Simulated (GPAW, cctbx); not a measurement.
# BaZn: deformation density and structure factors from DFT

Question: by how much does bonding change the X-ray structure factors of BaZn, how firmly does DFT give the change, and what does a routine refinement make of it?

The structure was built from the caesium chloride structure type, with a starting volume within about 10 % of a database entry's, and then relaxed; it need not be the stable form. All numbers below are calculated.

**1. Find the equilibrium geometry**

The density hangs on the geometry, so cell and atoms are relaxed first, with the symmetry held. The cutoff is set higher than for the density because stress converges slowly with plane waves.

Settings: GPAW 26.7.0, PBE, 570 eV, 5×5×5 k-points, Fermi–Dirac width 0.1 eV, BFGS to 0.03 eV/Å.

```text
cell
1.0
     4.148265135    0.000000000    0.000000000
     0.000000000    4.148265135    0.000000000
     0.000000000    0.000000000    4.148265135
Ba Zn
1 1
Direct
0.000000000 0.000000000 0.000000000
0.500000000 0.500000000 0.500000000
```

```console
$ OMP_NUM_THREADS=1 mpirun -n 4 gpaw python run.py > gpaw.log
```

```text
BFGS:    0       -3.392858        0.082720
BFGS:    1       -3.393112        0.074613
BFGS:    2       -3.394229        0.000500
cell  4.1233 4.1233 4.1233  90.00 90.00 90.00
volume 70.104 A^3, largest force 0.000 eV/A, largest stress 0.00 GPa
```

After 2 steps the volume has changed by -1.8 % and the energy by -0.001 eV; the largest stress left is 0.00 GPa. It took 21 s on 4 cores of Arm Neoverse N1 (shared host), peak memory 0.68 GiB.

Relaxed structure: Pm-3m (no. 221), a = 4.1233 Å, b = 4.1233 Å, c = 4.1233 Å, α = 90.00°, β = 90.00°, γ = 90.00°.

| atom | mult. | x | y | z |
| --- | --- | --- | --- | --- |
| Ba1 | 1 | 0 | 0 | 0 |
| Zn1 | 1 | 1/2 | 1/2 | 1/2 |

**2. The all-electron density**

X-rays see the whole electron density, so the PAW density is rebuilt with its core regions. Subtracting spherical free atoms from the same code cancels the cores and leaves the deformation density Δρ, the part due to bonding.

Settings: PBE, 450 eV, 6×6×6 k-points, Fermi–Dirac width 0.1 eV; primitive cell of 2 atoms.

```console
$ OMP_NUM_THREADS=1 mpirun -n 4 gpaw python run.py > gpaw.log
```

```text
|iter:   1|       0s |   -3.534640 | +0.76 |       |
|iter:   2|       1s |   -3.531738 | -1.54 | -1.38 |
|iter:   3|       1s |   -3.390192 | -1.54 | -1.42 |
...
|iter:   7|       4s |   -3.386039c| -5.01 | -3.48 |
|iter:   8|       5s |   -3.386038c| -6.17 | -4.12c|
|iter:   9|       6s |   -3.386037c| -7.55c| -4.48c|
```

```text
grid (42, 42, 42)  electrons 86.000  moved by bonding 0.256 e
deformation density beyond 0.5 A of the nuclei: max 0.017, min -0.042 e/A^3
atom        x       y       z   Voronoi charge  moment
Ba1    0.0000  0.0000  0.0000      0.017       0.00
Zn2    0.5000  0.5000  0.5000     -0.017       0.00
mean inner potential of superposed free atoms 15.634 V
total magnetic moment 0.000 muB
```

Deformation density in a plane through the shortest contact of the Ba atom at the origin, in 0.01 e/Å³ (clipped at ±99); x from -1.6 to 5.2 Å, y from 2.4 down to -2.4 Å:

```text
  0  -1   0   0   0   0  -2  -1   0   1   0   0   1   2   1   1
 -1  -1  -1   0   1   1   1   1   1   1   1   0   0   1   1   0
 -1  -2  -1   0   0   1   1   1   1   1   1   1   1   1   0  -1
 -1  -1  -1   1   1   1   0   0   1   1   1   0   0   1   0   0
  0   0   1   0   0   1   0   0   1   1  -1  -3  -3  -1   0   0
  0   1   0  -1   .  -1   1   0   1   0  -3   .  -4  -3   0   1
  1   2  -2   .   .  -2   2   1   1   0  -4   .   .  -4   0   1
  0   1   0  -1   .  -1   1   0   1   0  -3   .  -3  -3   0   1
  0   0   1   0   0   1   0   0   0   0  -1  -3  -3  -1   1   1
  0   0   1   1   1   0  -1  -1   0   1   1   0   0   1   1   1
  1   1   1   0   0  -1  -2  -1  -1   0   1   1   1   1   1   1
  1   1   1   1   0  -1  -1  -1   0   1   1   0   0   1   1   1
 -1  -2   0   0   0   0  -1   0   1   1   2   1   0   1   1   0
```

Atoms in or within 0.15 Å of the plane: Ba (0.0, 0.0), Zn (3.6, 0.0) Å. Dots mark points within about 0.45 Å of a nucleus; large values next to them are atomic features.

Hardly any net charge crosses the Voronoi midplanes, which need not mean no transfer: free-atom tails already reach into the neighbours' cells. Along the shortest contact from the Ba atom at the map's origin, Ba–Zn at 3.57 Å, Δρ is +0.01 e/Å³ at the midpoint: little piles up between the atoms, as is usual in a metallic crystal, which this run finds. Point values carry grid noise of about 0.01 e/Å³. The run needed 9 iterations, 13 s.

**3. From the density to structure factors**

The Fourier components of Δρ, added to those of the free atoms, give the static X-ray structure factors; the Mott–Bethe relation turns them into the Fourier components V of the potential that fast electrons feel.

```text
static structure factors of the conventional cell: F in electrons, V (Mott-Bethe) in volts
   h  k  l      d  |F| table  |F| free   |F| DFT   change   |V| free  |V| DFT  change %
   0  1  0  4.1233    22.539    22.572    22.632    0.060     3.811    3.744     -1.8
   0  1  1  2.9156    71.765    71.734    71.650   -0.085     7.929    7.976      0.6
   1  1  1  2.3806    20.025    20.131    20.280    0.148     2.175    2.120     -2.5
   0  2  0  2.0617    64.652    64.559    64.442   -0.117     5.958    5.991      0.5
   0  2  1  1.8440    18.459    18.632    18.632   -0.000     1.638    1.638      0.0
   1  2  1  1.6833    59.584    59.474    59.430   -0.043     4.915    4.923      0.2
   0  2  2  1.4578    55.665    55.560    55.545   -0.015     4.230    4.232      0.1
   1  2  2  1.3744    16.857    16.958    16.936   -0.022     1.117    1.119      0.2
   0  3  0  1.3744    16.857    16.958    16.931   -0.027     1.117    1.120      0.3
   0  3  1  1.3039    52.479    52.389    52.384   -0.005     3.736    3.737      0.0
   1  3  1  1.2432    16.394    16.455    16.440   -0.015     0.965    0.966      0.2
   2  2  2  1.1903    49.795    49.724    49.737    0.013     3.360    3.359     -0.0
   0  3  2  1.1436    16.018    16.054    16.047   -0.007     0.850    0.851      0.1
   1  3  2  1.1020    47.476    47.426    47.443    0.017     3.063    3.061     -0.0
```

The largest X-ray change is +0.15 e on 111, 0.7 % of |F|. For electrons V goes as (Z − F)/g², so a change of F counts against Z − F, which is small at low angle and wherever the atoms' terms cancel: |V| of 111 moves by -2.5 % (2.17 to 2.12 V) against +0.7 % in |F|. The tabulated Hartree–Fock atoms differ from the free DFT atoms by up to 0.17 e, so the choice of reference atom matters too.

**4. Which functional?**

The same geometry is run with other functionals, to see whether the bonding signal is larger than the spread between approximations. Free atoms are LDA for LDA and PBE otherwise; meta-GGAs and hybrids keep PBE cores. Any other changed setting is in the row's label.

```
                 run  ΔF 111 (e)  ΔF 020 (e)  ΔF 011 (e)  q(Zn) (e)  moved (e)  time
                 PBE      +0.148      -0.117      -0.085     -0.017      0.256  13 s
                 LDA      +0.141      -0.121      -0.080     -0.020      0.249  13 s
              revPBE      +0.154      -0.112      -0.082     -0.019      0.270  13 s
              r2SCAN      +0.148      -0.113      -0.079     -0.067      0.302  28 s
          PBE 300 eV      +0.152      -0.121      -0.087     -0.018      0.263  18 s
          PBE 650 eV      +0.148      -0.117      -0.084     -0.017      0.257  16 s
           PBE 2×2×2      +0.106      -0.089      -0.081     +0.009      0.221  14 s
PBE 150 eV (unsound)      +0.160      -0.134      -0.091     -0.006      0.278  10 s
```

At the base's settings ΔF(111) spans +0.141 to +0.154 e, a spread of 9 % of the PBE value; over the three listed reflections the spread is at most 9 %, so sign and size hold across the functionals. The run marked unsound (cutoff far too low) misses ΔF(111) by 0.012 e. Times are from shared hosts.

**5. What a spherical-atom refinement makes of it**

Routine crystallography fits spherical atoms. To see the bias, intensities are simulated from tabulated atoms plus the DFT change ΔF, so that bonding alone can misfit (4624 reflections of the full sphere, merged to the counts below, to 0.4 Å, 1.5 % proportional noise plus counting noise, assumed isotropic U as listed, Δρ smeared by the mean U) and refined with cctbx over different ranges.

| range | data | R1 | GooF | U Ba1 (true 0.0036) | U Zn1 (true 0.0046) | largest shift (Å) | Δρ max, min (e/Å³) |
| --- | --- | --- | --- | --- | --- | --- | --- |
| all data | 154 | 0.0020 | 1.01 | 0.0036 | 0.0046 | 0.0000 | 0.17, -0.16 |
| low resolution, d > 0.84 | 24 | 0.0019 | 1.13 | 0.0036 | 0.0046 | 0.0000 | 0.08, -0.08 |
| high order, d < 0.75 | 121 | 0.0021 | 0.98 | 0.0036 | 0.0046 | 0.0000 | 0.14, -0.12 |
| occupancies free, d > 0.7 | 38 | 0.0017 | 1.05 | 0.0036 | 0.0046 | 0.0000 | 0.07, -0.08 |

With all data GooF is 1.01, so at this noise the bonding hardly shows; the top residual peak, near noise level, lies 0.00 Å from Ba and 3.57 Å from Zn, on the atom. No U is off by more than 3 s.u. at low resolution. Symmetry fixes every coordinate, so the shifts are zero by construction. With Ba1 held at 1 and the scale free, the other occupancies refine to Zn1 0.999(0.001), within three s.u. of full.

**6. Answer**

Bonding moves 0.26 e in the primitive cell of BaZn and changes the structure factors of the conventional cell in the table above by at most 0.15 e (111, 0.7 %). The shortest bond, Ba–Zn, has Δρ = +0.01 e/Å³ at its midpoint, with no localised bond charge. At the base's settings ΔF(111) spans +0.141 to +0.154 e, a spread of 9 % of the PBE value; over the three listed reflections the spread is at most 9 %, so sign and size hold across the functionals. With all data GooF is 1.01, so at this noise the bonding hardly shows. Limits: static density, frozen cores, no spin–orbit coupling.

[Outputs are excerpts: Python notices, other lines and further rows are left out; steps that failed or that the build refused (PBEsol, TPSS) are not shown.]

[Logs are printed without paths, hosts, clocks, repeated set-up lines and the standing remarks that a program may print on its own settings, such as how far it seeks lower states.]
